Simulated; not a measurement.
# SnCl2 monolayer (1T): phonon inputs changed, part 2 of 2

Wanted: the effect of changed and faulty phonon settings on SnCl2 monolayer (1T).

DFT LDA, scalar-relativistic, plane waves, PAW.

So far, highest frequency on the path or at a solved wavevector (cm⁻¹): step 3 (phonons on a q mesh) 212.

## Step 5: Test: response accuracy low

The change under test: response accuracy low. The key sets when the response loops end. Against the base run the input also has a 2×2×1 q mesh, its own field response in place of the typed tensors and a 10×10×1 k mesh.

Contents of input.yaml:

```yaml
crystal:
  lattice:
    - [4.1358248817, 0.0, 0.0]
    - [-2.0679124409, 3.5817294132, 0.0]
    - [0.0, 0.0, 29.2]
  atoms:
    - { symbol: Sn, position: [0.0, 0.0, 0.3424657534] }
    - { symbol: Cl, position: [0.3333333333, 0.6666666667, 0.3934246581] }
    - { symbol: Cl, position: [0.6666666667, 0.3333333333, 0.2915068488] }
  periodic: [true, true, false]
kpoints:
  mp_grid: { grid: [10, 10, 1] }
hamiltonian:
  xc: lda
scf:
  occupations: { method: fixed }
output:
  eigenvalues: true
phonons:
  method: dfpt
  dielectric: true
  qmesh: [2, 2, 1]
  temperatures: { t_max: 1000, t_step: 50 }
  qpath:
    path:
      - [0.0, 0.0, 0.0]
      - [0.5, 0.0, 0.0]
      - [0.33333333, 0.33333333, 0.0]
      - [0.0, 0.0, 0.0]
    npoints: 10
  isolated: true
  response_accuracy: low
```

Command:

```
dft run input.yaml --threads 8 --pin off --max-ram 14336MiB --backend cpu --events-out ev --progress --plain --runs-dir out
```

Numbers of over 12 decimals in the logs are rounded to 6 here.

The program printed:

```text
[...]
Crystal: 3 atoms, lattice volume = 432.551 Å³
Basis set: ecut = 420 eV, 8305 PW (Γ), exchange–correlation on 60×60×400 points (8 copies of the dense FFT grid, shifted against one another)
Bands: 18, of which v1, the nominal top of the filled ones, is band 14 counted from 1 (13 counted from 0)
Symmetry: 12 space group operations
k-points: 31 of 100 (irreducible under 2 space group operations, time reversal used)
[...]
SCF iter   1: F=—  HF=-7970.286095 eV  |F-HF|=—  |Δ(HF+E_count)|=         —  Δρ=2.81e-3  dr2=4.47e-2  ethr=1.77e-3  ⟨swp⟩=6.1  Hψ=3062  notcnv=0  defer=54
[...]
SCF iter   9: F=-7970.270890 eV  HF=-7970.270890 eV  |F-HF|=9.64e-11  |Δ(HF+E_count)|=   1.12e-9  Δρ=6.85e-8  dr2=1.59e-11  ethr=1.00e-12  ⟨swp⟩=24.3  Hψ=6355  notcnv=0
SCF 1 converged in 9 iterations: F = -7970.270890 eV  dr2 = 1.59e-11
[...]
Bands: 15, of which v1, the nominal top of the filled ones, is band 14 counted from 1 (13 counted from 0)
k-points: 30 of 100 (irreducible under 2 space group operations, time reversal used)
[...]
Eigensolver: Dense (30 Hₖ)
SCF iter   1: F=—  HF=-7970.267462 eV  |F-HF|=—  |Δ(HF+E_count)|=         —  Δρ=4.20e-5  dr2=1.49e-6  ethr=1.00e-1
[...]
SCF iter   4: F=-7970.267462 eV  HF=-7970.267462 eV  |F-HF|=3.16e-10  |Δ(HF+E_count)|=   3.09e-8  Δρ=4.14e-7  dr2=7.18e-10  ethr=3.79e-10
SCF 1 converged in 4 iterations: F = -7970.267462 eV  dr2 = 7.18e-10
[...]
SCF converged after 9 iterations
Free energy (F): -7970.270890 eV
[...]
Internal energy: -7970.270890 eV  (E = F + TS)
E sigma→0 (E₀):  -7970.270890 eV
Fermi energy:    -6.730612 eV
[...]
--- Band table (eV; the first three rows and the last of 31) ---
  k-point 0: bands = [... 10 lower, -8.9254, -8.9254, -8.7814, -7.5433, -4.6120, -2.7187, -2.7187, -0.5107]
  k-point 1: bands = [... 10 lower, -9.0287, -8.8493, -8.7694, -7.3363, -4.3352, -2.8800, -2.6159, -0.3322]
  k-point 2: bands = [... 10 lower, -9.2843, -8.8105, -8.7598, -7.0600, -3.8588, -2.8995, -2.3727, -0.0825]
  k-point 30: bands = [... 10 lower, -9.6997, -8.9722, -8.7201, -6.8292, -2.9026, -2.3923, -1.9114, 0.3572]
[...]
ASR residual: 4.169e-4 → 0.000e0 eV/Å²; symmetrization residual: 3.103e-4 eV/Å²
[...]
ASR residual per site (eV/Å²): 4.17e-4 2.86e-4 2.79e-4
  Γ frequencies (cm⁻¹): 0.00 0.00 0.00 70.85 70.85 152.99 152.99 176.92 211.89
  ε∞ (high-frequency dielectric tensor):
        1.799448     0.000000     0.000000
        0.000000     1.799448     0.000000
        0.000000     0.000000     1.142376
[...]
1.857648     0.000000     0.000000
        0.000000     1.857648     0.000000
        0.000000     0.000000     0.330833
[...]
Born effective charges Z* (e; rows j = field, columns β = displacement):
    site 0:
         4.20681    0.00000    0.00000
         0.00000    4.20681    0.00000
         0.00000    0.00000    0.48521
    site 1:
        -2.10341   -0.00000   -0.00000
        -0.00000   -2.10341   -0.00000
        -0.00000   -0.00000   -0.24260
    site 2:
        -2.10341   -0.00000   -0.00000
        -0.00000   -2.10341   -0.00000
         0.00000   -0.00000   -0.24260
  Z* charge neutrality: 8.833e-4 e pre-enforcement
  solved inside a basis spanned on kpoints, on 10×10×1 k-points, its susceptibility summed on 14×14×2: ε∞ is read to err by 4.3e-3, Z* by 2.0e-2 e (field_mesh: kpoints solves on kpoints); Z* is corrected for what the basis lacks
  optical modes at Γ without the LO–TO term, one row a degenerate level:
      ω (cm⁻¹)  modes    IR ((D/Å)²/amu)
         70.85      2            18.3961
        152.99      2             0.0000
        176.92      1             0.0000
        211.89      1             0.1224
--- Phonons (arbitrary-q DFPT): 2 irreducible q on the 2×2×1 mesh ---
[...]
interpolated dispersion: 31 rows × 9 modes
[...]
```

Wall time 43 s (8 threads of Intel Xeon 6975P-C (Granite Rapids), shared host); peak memory 1.7 GiB; 5 min of CPU time.

Numbers from this step:

```
gap on the k-mesh                                     : 2.119 eV
sum-rule residual before enforcement                  : 4.17e-4 eV/Å²
miss of the charge sum rule                           : 8.83e-4 e
estimated error of the dielectric tensor              : 0.004322
estimated error of the Born charges                   : 0.01985 e
lowest frequency on the path                          : -72.36 cm⁻¹
lowest optical zone-centre mode                       : 70.85 cm⁻¹
lowest mode on the q mesh (acoustic modes at Γ apart) : -72.36 cm⁻¹
```

Frequencies (cm⁻¹) solved at each irreducible wavevector; negative means imaginary. Frequencies by wavevector, by row:

```csv
q in reciprocal lattice units,star,mode 1,mode 2,mode 3,mode 4,mode 5,mode 6,mode 7,mode 8,mode 9
0 0 0,1,0,0,0,70.8,70.8,153,153,176.9,211.9
0 -0.5 0,3,-72.4,-15.8,48.5,51.3,81.4,141.3,153.2,188.5,190.8
```

Without the LO-TO term. Patterns of degenerate modes are one choice out of their space. Modes at Γ, with each element's share of the kinetic energy:

```csv
mode,frequency (cm⁻¹),symmetry,Sn %,Cl %
1,0.0,acoustic,63,37
2,0.0,acoustic,63,37
3,0.0,acoustic,63,37
4,70.8,Eu,37,63
5,70.8,Eu,37,63
6,153.0,Eg,0,100
7,153.0,Eg,0,100
8,176.9,A1g,0,100
9,211.9,A2u,37,63
```

With response accuracy low the modes at Γ move by less than 0.1 cm⁻¹.

## Step 6: Test: Gaussian smearing 0.01 eV

The change under test: Gaussian smearing 0.01 eV. Smearing changes how the states near the Fermi level or the gap screen a displacement. Against the base run the input also has a 2×2×1 q mesh, no typed dielectric and Born tensors and a 10×10×1 k mesh.

Changes to input.yaml since step 5:

```diff
@@ -15,3 +15,3 @@
 scf:
-  occupations: { method: fixed }
+  occupations: { method: gaussian, width: 0.01 }
 output:
@@ -20,3 +20,2 @@
   method: dfpt
-  dielectric: true
   qmesh: [2, 2, 1]
@@ -30,3 +29 @@
     npoints: 10
-  isolated: true
-  response_accuracy: low
```

The program printed:

```text
[...]
Crystal: 3 atoms, lattice volume = 432.551 Å³
Basis set: ecut = 420 eV, 8305 PW (Γ), exchange–correlation on 60×60×400 points (8 copies of the dense FFT grid, shifted against one another)
Bands: 18, of which v1, the nominal top of the filled ones, is band 14 counted from 1 (13 counted from 0)
Symmetry: 12 space group operations
k-points: 14 of 100 (irreducible under 6 space group operations, time reversal used)
[...]
SCF iter   1: F=—  HF=-7970.284953 eV  |F-HF|=—  |Δ(HF+E_count)|=         —  Δρ=2.78e-3  dr2=4.26e-2  ethr=1.77e-3  ⟨swp⟩=14.4  Hψ=2170  notcnv=0
[...]
SCF iter  10: F=-7970.270890 eV  HF=-7970.270890 eV  |F-HF|=5.18e-11  |Δ(HF+E_count)|=  1.08e-10  Δρ=1.61e-8  dr2=1.08e-12  ethr=1.00e-12  ⟨swp⟩=8.9  Hψ=1774  notcnv=0
SCF 1 converged in 10 iterations: F = -7970.270890 eV  dr2 = 1.08e-12
[...]
WARN: eigensolver did not converge in 10 slots of this pass, the one above among them; of largest residual over every band (k=13): 1 band(s) unlocked (lowest unlocked band 17, counted from 0; max residual 3.87e-3 eV among the unlocked bands, 3.87e-3 eV over every band); of lowest unlocked band (k=0): band 17
[...]
SCF converged after 10 iterations
Free energy (F): -7970.270890 eV
[...]
Internal energy: -7970.270890 eV  (E = F + TS)
E sigma→0 (E₀):  -7970.270890 eV
Fermi energy:    -5.671248 eV
[...]
--- Band table (eV; the first three rows and the last of 14) ---
  k-point 0: bands = [... 10 lower, -8.9254, -8.9254, -8.7814, -7.5433, -4.6120, -2.7187, -2.7187, -0.5108]
  k-point 1: bands = [... 10 lower, -9.0287, -8.8493, -8.7694, -7.3363, -4.3352, -2.8800, -2.6159, -0.3322]
  k-point 2: bands = [... 10 lower, -9.2843, -8.8105, -8.7598, -7.0600, -3.8588, -2.8995, -2.3727, -0.0826]
  k-point 13: bands = [... 10 lower, -9.9826, -8.8933, -8.7777, -6.7306, -2.4581, -2.4081, -1.9652, 0.9341]
[...]
ASR residual: 6.264e-5 → 0.000e0 eV/Å²; symmetrization residual: 2.496e-5 eV/Å²
[...]
ASR residual per site (eV/Å²): 2.23e-5 6.26e-5 4.74e-5
  Γ frequencies (cm⁻¹): 0.00 0.00 0.00 70.86 70.86 152.99 152.99 176.92 211.89
--- Phonons (arbitrary-q DFPT): 2 irreducible q on the 2×2×1 mesh ---
[...]
interpolated dispersion: 31 rows × 9 modes
[...]
```

Run time: 32 s. Hardware: 8 threads; peak memory 1.5 GiB; 3.9 min of CPU time.

This step gave:

- sum-rule residual before enforcement: 6.26e-5 eV/Å²
- lowest frequency on the path: -72.35 cm⁻¹
- lowest optical zone-centre mode: 70.86 cm⁻¹
- lowest mode on the q mesh (acoustic modes at Γ apart): -72.35 cm⁻¹

Frequencies (cm⁻¹) solved at each irreducible wavevector; negative means imaginary. Frequencies by wavevector, by row:

```csv
q in reciprocal lattice units,star,mode 1,mode 2,mode 3,mode 4,mode 5,mode 6,mode 7,mode 8,mode 9
0 0 0,1,0,0,0,70.9,70.9,153,153,176.9,211.9
0 -0.5 0,3,-72.3,-15.8,48.5,51.3,81.4,141.3,153.2,188.5,190.8
```

Without the LO-TO term. Patterns of degenerate modes are one choice out of their space. Modes at Γ, with each element's share of the kinetic energy:

```csv
mode,frequency (cm⁻¹),symmetry,Sn %,Cl %
1,0.0,acoustic,63,37
2,0.0,acoustic,63,37
3,0.0,acoustic,63,37
4,70.9,Eu,37,63
5,70.9,Eu,37,63
6,153.0,Eg,0,100
7,153.0,Eg,0,100
8,176.9,A1g,0,100
9,211.9,A2u,37,63
```

With Gaussian smearing 0.01 eV the modes at Γ move by less than 0.1 cm⁻¹. The gap is many times the width, so the smearing changes the occupations by next to nothing.

## Step 7: Outcome

| Property | Result |
| --- | --- |
| highest optical mode at the zone centre (no LO-TO term), base | 212 cm⁻¹ |
| lowest optical zone-centre mode, base | 70.9 cm⁻¹ |
| highest optical mode at the zone centre (no LO-TO term), response accuracy low | 212 cm⁻¹ |
| lowest optical zone-centre mode, response accuracy low | 70.8 cm⁻¹ |
| highest optical mode at the zone centre (no LO-TO term), Gaussian smearing 0.01 eV | 212 cm⁻¹ |
| lowest optical zone-centre mode, Gaussian smearing 0.01 eV | 70.9 cm⁻¹ |

In words: With Anderson mixing at beta 1.5 the run was refused at the start: mixing far too strong. With response accuracy low the modes at Γ move by less than 0.1 cm⁻¹. With Gaussian smearing 0.01 eV the modes at Γ move by less than 0.1 cm⁻¹. The gap is many times the width, so the smearing changes the occupations by next to nothing. The base run itself has imaginary modes: it ran to its end, but the structure is not a minimum. In a sheet or slab the interpolated bending branch near Γ is rough, since the rotational sum rule isn't imposed. Dielectric tensors refer to the cell with its vacuum. Spin-orbit coupling is left out, which can matter for the heavy elements here. The starting cell was built on a prototype and not taken from a measurement. These are harmonic frequencies at zero temperature: anharmonic shifts, linewidths and thermal expansion are left out.

[Logs are printed without paths, hosts, clocks, repeated set-up lines and the standing remarks that a program may print on its own settings, such as how far it seeks lower states.]

[Hosts, paths, dates, database ids (printed as entryN), source tags and the programs' standing remarks are cut or masked in the printed files.]
